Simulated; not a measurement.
# Cu(111) / 1 × (1 Rh(111), 1 Cu(111)) / Cu(111): do interface resistances add?, part 2 of 2

Wanted: transmission through repeats of Cu(111) / 1 × (1 Rh(111), 1 Cu(111)) / Cu(111).

unnamed code; plane-wave DFT, PBE, PAW files; ballistic transport by layer matching (Landauer), zero bias.

So far, transmission per spin nearest the Fermi level: step 2 (with 1 film) 0.606; step 3 (11 atoms, bilayers 2) 0.533.

**4. With 4 films, k-mesh 17×17×1, bilayers 4**

The stack now holds 4 films; the k-mesh follows the cell, and the energies span -0.27 to 0.27 eV.

System of this step: Cu(111) / 4 × (1 Rh(111), 1 Cu(111)) / Cu(111). The cell holds 15 atoms: 11 Cu and 4 Rh. Cell: a = 2.556 Å, b = 2.556 Å, c = 32.679 Å, α = 90.0°, β = 90.0°, γ = 120.0°. It derives from Cu and Rh. Regions: lead, 8 atoms (8 Cu); films, 7 atoms (4 Rh and 3 Cu). The structure is stacked along c, and the current runs across the ab planes.

input.yaml

```yaml
crystal:
  lattice:
    - [2.5561627297, 0.0, 0.0]
    - [-1.2780813649, 2.2137018601, 0.0]
    - [0.0, 0.0, 32.6789599766]
  atoms:
    - { symbol: Cu, position: [0.0, 0.0, 0.0319333622] }
    - { symbol: Cu, position: [0.3333333333, 0.6666666667, 0.0958000865] }
    - { symbol: Cu, position: [0.6666666667, 0.3333333333, 0.1596668109] }
    - { symbol: Cu, position: [0.0, 0.0, 0.2235335353] }
    - { symbol: Rh, position: [0.3333333333, 0.6666666667, 0.2926501514] }
    - { symbol: Cu, position: [0.6666666667, 0.3333333333, 0.3617667676] }
    - { symbol: Rh, position: [0.0, 0.0, 0.4308833838] }
    - { symbol: Cu, position: [0.3333333333, 0.6666666667, 0.5] }
    - { symbol: Rh, position: [0.6666666667, 0.3333333333, 0.5691166162] }
    - { symbol: Cu, position: [0.0, 0.0, 0.6382332324] }
    - { symbol: Rh, position: [0.3333333333, 0.6666666667, 0.7073498486] }
    - { symbol: Cu, position: [0.6666666667, 0.3333333333, 0.7764664647] }
    - { symbol: Cu, position: [0.0, 0.0, 0.8403331891] }
    - { symbol: Cu, position: [0.3333333333, 0.6666666667, 0.9041999135] }
    - { symbol: Cu, position: [0.6666666667, 0.3333333333, 0.9680666378] }
kpoints:
  mp_grid: { grid: [17, 17, 1] }
hamiltonian:
  xc: pbe
scf:
  occupations: { method: fermi_dirac, width: 0.1 }
output:
  transmission:
    leads: [[0, 1]]
    kmesh: [32, 32]
    e_range: [-0.27, 0.27]
    de: 0.036
  write_potential: true
  write_density: true
  volumetric_format: npy
```

On the command line:

```console
dft run input.yaml --threads 4 --pin off --max-ram 8192MiB --backend cpu --events-out ev --progress --plain --runs-dir out
```

Numbers of over 12 decimals in the logs are rounded to 6 here.

The log of the run:

```text
[...]
Crystal: 15 atoms, lattice volume = 184.917 Å³
Basis set: ecut = 420 eV, 3703 PW (Γ)
Bands: 167, of which v1, the nominal top of the filled ones, is band 139 counted from 1 (138 counted from 0)
Symmetry: 12 space group operations
[...]
k-points: 33 of 289
[...]
--- Transmission ---
  basis      : 55 plane waves across, 46 finite elements along
  points     : 102, standing for a mesh of 32 x 32
[...]
filled         : 12.1 meV over the level at which it is neutral
    channels       : 7.880859e-1 a spin
[...]
slowest decay  : 0.0502 /Å at (0.0938, 0.0000)
  junction   : crystal 0 to crystal 0, 0.70 to 31.29 Å
    transmission   : 4.545937e-1 a spin
[...]
resistance     : 6.7301e-4 Ω µm² beyond half of each lead's own
[key lines of the parts left out:]
SCF converged after 12 iterations
Free energy (F): -98487.598534 eV
Fermi energy:    18.301615 eV
```

It took 54 s on 4 threads of Arm Neoverse V2, shared host; peak memory 1.4 GiB; 3.4 min of CPU time.

Numbers from this step:

| Item | Value |
| --- | --- |
| free energy | -98487.5985 eV |
| energy at zero smearing | -98487.4126 eV |
| Fermi energy | 18.30 eV |
| step of the lead's potential | 10.4 meV |
| lead conductance per cell | 0.7892 G₀ |
| conductance of the junction | 6.26e14 S/m² |
| junction conductance per cell | 0.4569 G₀ |
| estimated errors of the junction's conductance | 0, 0, 2.9, 9.3, 0.9 % (energy step, band edges, k-mesh, leads' steps, distance from neutral) |
| area resistance that the stack adds (contact term taken off, spin by spin) | 0.6730 fΩ m² |

Per spin. Transmission, zone mean against energy, zero at the Fermi level:

```
energy (eV)  transmission, zone mean
     -0.270                    0.458
     -0.234                    0.484
     -0.198                    0.525
     -0.162                    0.538
     -0.126                    0.518
     -0.090                    0.469
     -0.054                    0.464
     -0.018                    0.482
      0.018                    0.455
      0.054                    0.438
      0.090                    0.429
      0.126                    0.417
      0.162                    0.423
      0.198                    0.442
      0.234                    0.443
      0.270                    0.438
```

The conductance of the junction is 6.3e14 S/m², 15 % under the 7.4e14 S/m² of the last finished run.

**5. With 6 films, k-mesh 17×17×1, bilayers 6**

The stack now holds 6 films; the k-mesh follows the cell, and the energies span -0.27 to 0.27 eV.

System of this step: Cu(111) / 6 × (1 Rh(111), 1 Cu(111)) / Cu(111). The cell holds 19 atoms: 13 Cu and 6 Rh. Cell: a = 2.556 Å, b = 2.556 Å, c = 41.740 Å, α = 91.8°, β = 88.2°, γ = 120.0°. It derives from Cu and Rh. Regions: lead, 8 atoms (8 Cu); films, 11 atoms (6 Rh and 5 Cu). The structure is stacked along c, and the current runs across the ab planes.

input.yaml

```yaml
crystal:
  lattice:
    - [2.5561627297, 0.0, 0.0]
    - [-1.2780813649, 2.2137018601, 0.0]
    - [1.2780813649, -0.73790062, 41.713596513]
  atoms:
    - { symbol: Cu, position: [0.9916609998, 0.0083390002, 0.0250170005] }
    - { symbol: Cu, position: [0.3083163328, 0.6916836672, 0.0750510015] }
    - { symbol: Cu, position: [0.6249716658, 0.3750283342, 0.1250850025] }
    - { symbol: Cu, position: [0.9416269988, 0.0583730012, 0.1751190035] }
    - { symbol: Rh, position: [0.2569113879, 0.7430886121, 0.2292658362] }
    - { symbol: Cu, position: [0.572195777, 0.427804223, 0.283412669] }
    - { symbol: Rh, position: [0.8874801661, 0.1125198339, 0.3375595017] }
    - { symbol: Cu, position: [0.2027645552, 0.7972354448, 0.3917063345] }
    - { symbol: Rh, position: [0.5180489443, 0.4819510557, 0.4458531672] }
    - { symbol: Cu, position: [0.8333333333, 0.1666666667, 0.5] }
    - { symbol: Rh, position: [0.1486177224, 0.8513822776, 0.5541468328] }
    - { symbol: Cu, position: [0.4639021115, 0.5360978885, 0.6082936655] }
    - { symbol: Rh, position: [0.7791865006, 0.2208134994, 0.6624404983] }
    - { symbol: Cu, position: [0.0944708897, 0.9055291103, 0.716587331] }
    - { symbol: Rh, position: [0.4097552787, 0.5902447213, 0.7707341638] }
    - { symbol: Cu, position: [0.7250396678, 0.2749603322, 0.8248809965] }
    - { symbol: Cu, position: [0.0416950008, 0.9583049992, 0.8749149975] }
    - { symbol: Cu, position: [0.3583503338, 0.6416496662, 0.9249489985] }
    - { symbol: Cu, position: [0.6750056668, 0.3249943332, 0.9749829995] }
kpoints:
  mp_grid: { grid: [17, 17, 1] }
hamiltonian:
  xc: pbe
scf:
  occupations: { method: fermi_dirac, width: 0.1 }
output:
  transmission:
    leads: [[0, 1]]
    kmesh: [32, 32]
    e_range: [-0.27, 0.27]
    de: 0.036
  write_potential: true
  write_density: true
  volumetric_format: npy
```

The log of the run:

```text
[...]
Crystal: 19 atoms, lattice volume = 236.040 Å³
Basis set: ecut = 420 eV, 4711 PW (Γ)
Bands: 210, of which v1, the nominal top of the filled ones, is band 175 counted from 1 (174 counted from 0)
Symmetry: 4 space group operations
k-points: 81 of 289
[...]
--- Transmission ---
  basis      : 55 plane waves across, 61 finite elements along
  points     : 273, standing for a mesh of 32 x 32
[...]
filled         : 18.4 meV over the level at which it is neutral
    channels       : 7.880859e-1 a spin
[...]
slowest decay  : 0.0529 /Å at (-0.0938, 0.0938)
  junction   : crystal 0 to crystal 0, 0.70 to 40.32 Å
    transmission   : 4.277089e-1 a spin
[...]
resistance     : 7.5491e-4 Ω µm² beyond half of each lead's own
[key lines of the parts left out:]
SCF converged after 13 iterations
Free energy (F): -124543.248738 eV
Fermi energy:    18.575861 eV
```

Elapsed: 3.5 min, on 4 threads; peak memory 3.1 GiB.

This step gave:

- free energy: -124543.2487 eV
- energy at zero smearing: -124542.9857 eV
- Fermi energy: 18.58 eV
- step of the lead's potential: 10.1 meV
- lead conductance per cell: 0.7895 G₀
- conductance of the junction: 5.95e14 S/m²
- junction conductance per cell: 0.4347 G₀
- estimated errors of the junction's conductance: 0.6, 0.2, 3.8, 14.2, 2.4 % (energy step, band edges, k-mesh, leads' steps, distance from neutral)
- area resistance that the stack adds (contact term taken off, spin by spin): 0.7549 fΩ m²

Per spin. Table of transmission, zone mean by energy, zero at the Fermi level:

```csv
energy (eV),"transmission, zone mean"
-0.270,0.440
-0.234,0.458
-0.198,0.488
-0.162,0.494
-0.126,0.482
-0.090,0.468
-0.054,0.465
-0.018,0.457
0.018,0.428
0.054,0.385
0.090,0.376
0.126,0.400
0.162,0.402
0.198,0.394
0.234,0.396
0.270,0.397
```

The conductance of the junction is 6.0e14 S/m², 4.9 % under the 6.3e14 S/m² of the last finished run, no more than the error estimates, leads' steps apart, of 2.9 and 3.8 % together. The estimate from the leads' steps, 14 %, is larger still.

**6. With 8 films, k-mesh 17×17×1, bilayers 8**

The stack now holds 8 films; the k-mesh follows the cell, and the energies span -0.27 to 0.27 eV.

System of this step: Cu(111) / 8 × (1 Rh(111), 1 Cu(111)) / Cu(111). The cell holds 23 atoms: 15 Cu and 8 Rh. Cell: a = 2.556 Å, b = 2.556 Å, c = 50.770 Å, α = 88.6°, β = 91.4°, γ = 120.0°. It derives from Cu and Rh. Regions: lead, 8 atoms (8 Cu); films, 15 atoms (8 Rh and 7 Cu). The structure is stacked along c, and the current runs across the ab planes.

input.yaml

```yaml
crystal:
  lattice:
    - [2.5561627297, 0.0, 0.0]
    - [-1.2780813649, 2.2137018601, 0.0]
    - [-1.2780813649, 0.73790062, 50.7482330495]
  atoms:
    - { symbol: Cu, position: [0.0068544197, 0.9931455803, 0.0205632591] }
    - { symbol: Cu, position: [0.3538965924, 0.6461034076, 0.0616897773] }
    - { symbol: Cu, position: [0.7009387651, 0.2990612349, 0.1028162954] }
    - { symbol: Cu, position: [0.0479809379, 0.9520190621, 0.1439428136] }
    - { symbol: Rh, position: [0.3961499873, 0.6038500127, 0.1884499619] }
    - { symbol: Cu, position: [0.7443190367, 0.2556809633, 0.2329571102] }
    - { symbol: Rh, position: [0.0924880862, 0.9075119138, 0.2774642585] }
    - { symbol: Cu, position: [0.4406571356, 0.5593428644, 0.3219714068] }
    - { symbol: Rh, position: [0.788826185, 0.211173815, 0.3664785551] }
    - { symbol: Cu, position: [0.1369952345, 0.8630047655, 0.4109857034] }
    - { symbol: Rh, position: [0.4851642839, 0.5148357161, 0.4554928517] }
    - { symbol: Cu, position: [0.8333333333, 0.1666666667, 0.5] }
    - { symbol: Rh, position: [0.1815023828, 0.8184976172, 0.5445071483] }
    - { symbol: Cu, position: [0.5296714322, 0.4703285678, 0.5890142966] }
    - { symbol: Rh, position: [0.8778404816, 0.1221595184, 0.6335214449] }
    - { symbol: Cu, position: [0.2260095311, 0.7739904689, 0.6780285932] }
    - { symbol: Rh, position: [0.5741785805, 0.4258214195, 0.7225357415] }
    - { symbol: Cu, position: [0.9223476299, 0.0776523701, 0.7670428898] }
    - { symbol: Rh, position: [0.2705166794, 0.7294833206, 0.8115500381] }
    - { symbol: Cu, position: [0.6186857288, 0.3813142712, 0.8560571864] }
    - { symbol: Cu, position: [0.9657279015, 0.0342720985, 0.8971837046] }
    - { symbol: Cu, position: [0.3127700742, 0.6872299258, 0.9383102227] }
    - { symbol: Cu, position: [0.659812247, 0.340187753, 0.9794367409] }
kpoints:
  mp_grid: { grid: [17, 17, 1] }
hamiltonian:
  xc: pbe
scf:
  occupations: { method: fermi_dirac, width: 0.1 }
output:
  transmission:
    leads: [[0, 1]]
    kmesh: [32, 32]
    e_range: [-0.27, 0.27]
    de: 0.036
  write_potential: true
  write_density: true
  volumetric_format: npy
```

The log of the run:

```text
[...]
Crystal: 23 atoms, lattice volume = 287.163 Å³
Basis set: ecut = 420 eV, 5719 PW (Γ)
Bands: 253, of which v1, the nominal top of the filled ones, is band 211 counted from 1 (210 counted from 0)
Symmetry: 4 space group operations
k-points: 81 of 289
[...]
--- Transmission ---
  basis      : 55 plane waves across, 74 finite elements along
  points     : 273, standing for a mesh of 32 x 32
[...]
filled         : 18.3 meV over the level at which it is neutral
    channels       : 7.880859e-1 a spin
[...]
slowest decay  : 0.0528 /Å at (-0.0938, 0.0938)
  junction   : crystal 0 to crystal 0, 0.70 to 49.36 Å
    transmission   : 4.299366e-1 a spin
[...]
resistance     : 8.4911e-4 Ω µm² beyond half of each lead's own
[key lines of the parts left out:]
SCF converged after 13 iterations
Free energy (F): -150598.896890 eV
Fermi energy:    18.749349 eV
```

Run time: 5.3 min. Hardware: 4 threads; peak memory 4.3 GiB; 20 min of CPU time.

This step gave:

| Property | Result |
| --- | --- |
| free energy | -150598.8969 eV |
| energy at zero smearing | -150598.5541 eV |
| Fermi energy | 18.75 eV |
| conductance of the junction | 5.64e14 S/m² |
| junction conductance per cell | 0.4116 G₀ |
| estimated errors of the junction's conductance | 0.7, 1, 3.9, 17.4, 1.4 % (energy step, band edges, k-mesh, leads' steps, distance from neutral) |
| area resistance that the stack adds (contact term taken off, spin by spin) | 0.8491 fΩ m² |

Per spin. Transmission, zone mean against energy, zero at the Fermi level:

```
energy (eV)  transmission, zone mean
     -0.270                    0.438
     -0.234                    0.456
     -0.198                    0.468
     -0.162                    0.514
     -0.126                    0.488
     -0.090                    0.435
     -0.054                    0.411
     -0.018                    0.420
      0.018                    0.430
      0.054                    0.384
      0.090                    0.382
      0.126                    0.372
      0.162                    0.372
      0.198                    0.379
      0.234                    0.391
      0.270                    0.402
```

The conductance of the junction is 5.6e14 S/m², 5.3 % under the 6.0e14 S/m² of the last finished run, no more than the error estimates, leads' steps apart, of 3.8 and 3.9 % together. The estimate from the leads' steps, 17 %, is larger still.

**7. Cost and result by level**

Times are for 4 threads of Arm Neoverse V2, shared host. Results by setting:

```
no.  bilayers  area resistance that the stack adds (contact term taken off, spin by spin) (fΩ m²)  conductance of the junction (S/m²)     time  memory (GiB)
  1         1                                                                              0.2766                             8.32e14     69 s          0.87
  2         2                                                                              0.4296                             7.38e14  1.9 min           1.9
  3         4                                                                              0.6730                             6.26e14     54 s           1.4
  4         6                                                                              0.7549                             5.95e14  3.5 min           3.1
  5         8                                                                              0.8491                             5.64e14  5.3 min           4.3
```

**8. With 2 films**

The same run once more with an input made wrong on purpose.

This step: plane-wave DFT, PBE, PAW files; ballistic transport by layer matching (Landauer), zero bias; changed: output.transmission.de = 0.5, output.transmission.e_range = [-2, 2], scf.max_iter = 50.

System of this step: Cu(111) / 2 × (1 Rh(111), 1 Cu(111)) / Cu(111). The cell holds 11 atoms: 9 Cu and 2 Rh. Its edges and angles: a = 2.556 Å, b = 2.556 Å, c = 23.690 Å, α = 86.9°, β = 93.1°, γ = 120.0°. It derives from Cu and Rh. Regions: lead, 8 atoms (8 Cu); films, 3 atoms (2 Rh and 1 Cu). The structure is stacked along c, and the current runs across the ab planes.

input.yaml

```yaml
crystal:
  lattice:
    - [2.5561627297, 0.0, 0.0]
    - [-1.2780813649, 2.2137018601, 0.0]
    - [-1.2780813649, 0.73790062, 23.6443234402]
  atoms:
    - { symbol: Cu, position: [0.0147117632, 0.9852882368, 0.0441352897] }
    - { symbol: Cu, position: [0.377468623, 0.622531377, 0.1324058691] }
    - { symbol: Cu, position: [0.7402254828, 0.2597745172, 0.2206764484] }
    - { symbol: Cu, position: [0.1029823426, 0.8970176574, 0.3089470278] }
    - { symbol: Rh, position: [0.468157838, 0.531842162, 0.4044735139] }
    - { symbol: Cu, position: [0.8333333333, 0.1666666667, 0.5] }
    - { symbol: Rh, position: [0.1985088287, 0.8014911713, 0.5955264861] }
    - { symbol: Cu, position: [0.5636843241, 0.4363156759, 0.6910529722] }
    - { symbol: Cu, position: [0.9264411839, 0.0735588161, 0.7793235516] }
    - { symbol: Cu, position: [0.2891980436, 0.7108019564, 0.8675941309] }
    - { symbol: Cu, position: [0.6519549034, 0.3480450966, 0.9558647103] }
kpoints:
  mp_grid: { grid: [17, 17, 2] }
hamiltonian:
  xc: pbe
scf:
  occupations: { method: fermi_dirac, width: 0.1 }
  max_iter: 50
output:
  transmission: { leads: [[0, 1]], kmesh: [32, 32], e_range: [-2, 2], de: 0.5 }
  write_potential: true
  write_density: true
  volumetric_format: npy
```

The log of the run:

```text
[...]
Crystal: 11 atoms, lattice volume = 133.793 Å³
Basis set: ecut = 420 eV, 2665 PW (Γ)
Bands: 123, of which v1, the nominal top of the filled ones, is band 103 counted from 1 (102 counted from 0)
Symmetry: 4 space group operations
k-points: 162 of 578
[...]
SCF iter   1: F=—  HF=-72432.007950 eV  |F-HF|=—  |Δ(HF+E_count)|=         —  Δρ=1.56e-2  dr2=6.64e0  ethr=1.77e-3  ⟨swp⟩=5.0  Hψ=61316  notcnv=0  defer=1032
[...]
SCF iter  11: F=-72431.951739 eV  HF=-72431.951739 eV  |F-HF|=1.08e-7  |Δ(HF+E_count)|=   2.84e-8  Δρ=8.23e-6  dr2=8.12e-8  ethr=4.88e-11  ⟨swp⟩=5.9  Hψ=77911  notcnv=0
SCF 1 converged in 11 iterations: F = -72431.951739 eV  dr2 = 8.12e-8
[...]
transmission: 1041 of 10374 steps passed
transmission: 2075 of 10374 steps passed
[...]
transmission: 10374 of 10374 steps passed
SCF converged after 11 iterations
Free energy (F): -72431.951739 eV
[...]
Internal energy: -72431.744723 eV  (E = F + TS)
E sigma→0 (E₀):  -72431.848231 eV
Entropy (-TS):   -0.207015 eV (-18.820 meV/atom)
Fermi energy:    17.831107 eV
[...]
--- Band table (eV; the first three rows and the last of 162) ---
  k-point 0: bands = [... 99 lower, 16.1067, 16.1678, 16.1679, 16.1984, 16.1985, 16.5246, 16.7474, 18.0030, ... 16 higher]
  k-point 1: bands = [... 99 lower, 16.1234, 16.1235, 16.1545, 16.1546, 16.2020, 16.2021, 16.9875, 18.0030, ... 16 higher]
  k-point 2: bands = [... 99 lower, 16.1056, 16.1777, 16.1996, 16.2030, 16.2383, 16.7409, 17.0357, 17.9789, ... 16 higher]
  k-point 161: bands = [... 99 lower, 18.1067, 18.3365, 18.5767, 19.2769, 19.4462, 19.4716, 19.4739, 19.7131, ... 16 higher]
--- Transmission ---
  basis      : 55 plane waves across, 38 finite elements along
  points     : 273, standing for a mesh of 32 x 32
[...]
channels       : 7.880859e-1 a spin
    conductance    : none, the energies end too early or step too widely for 300 K: set another output.transmission.e_range or a lower de, or, where they end at an eighth of basis.ecutwfc, a higher one
    slowest decay  : 0.0449 /Å at (-0.0938, 0.0938)
  junction   : crystal 0 to crystal 0, 0.70 to 22.26 Å
    transmission   : 5.487441e-1 a spin
[...]
```

Wall time 2 min (4 threads); peak memory 1.9 GiB; 7 min of CPU time.

Residual by cycle:

cycle, log10 residual and a bar from the least value:
```
        1        0.8 ##############################
        2        0.4 ############################
        3       -0.3 ##########################
        4       -1.5 #####################
        5       -2.5 #################
        6       -3.2 ###############
        7       -4.0 ############
        8       -5.1 ########
        9       -6.0 ####
       10       -6.4 ###
       11       -7.1
```

The run finished. A setting was moved off its sound value on purpose, so it serves as a test and not as the result.

The fault put into the input: an energy step too wide for a conductance (output.transmission.de = 0.5 and output.transmission.e_range = [-2, 2]).

**9. What came out**

```json
{
 "area resistance, 1 film": "0.277 fΩ m²",
 "area resistance, 2 films": "0.430 fΩ m²",
 "area resistance, 4 films": "0.673 fΩ m²",
 "area resistance, 6 films": "0.755 fΩ m²",
 "area resistance, 8 films": "0.849 fΩ m²"
}
```

The stack adds 0.28 fΩ m² with 1 film and 0.85 fΩ m² with 8. From 2 to 8 films it grows by 98 %. The last film adds 0.047 fΩ m², against 0.28 per film at the start: coherent reflections don't add like series resistors. Atoms sit on ideal sites and aren't relaxed. Rh(111) is compressed by 4.9 % in plane to fit Cu(111), at its own atomic volume.

[Logs are printed without paths, hosts, clocks, repeated set-up lines and the standing remarks that a program may print on its own settings, such as how far it seeks lower states.]

[Hosts, paths, dates, database ids (printed as entryN), source tags and the programs' standing remarks are cut or masked in the printed files.]
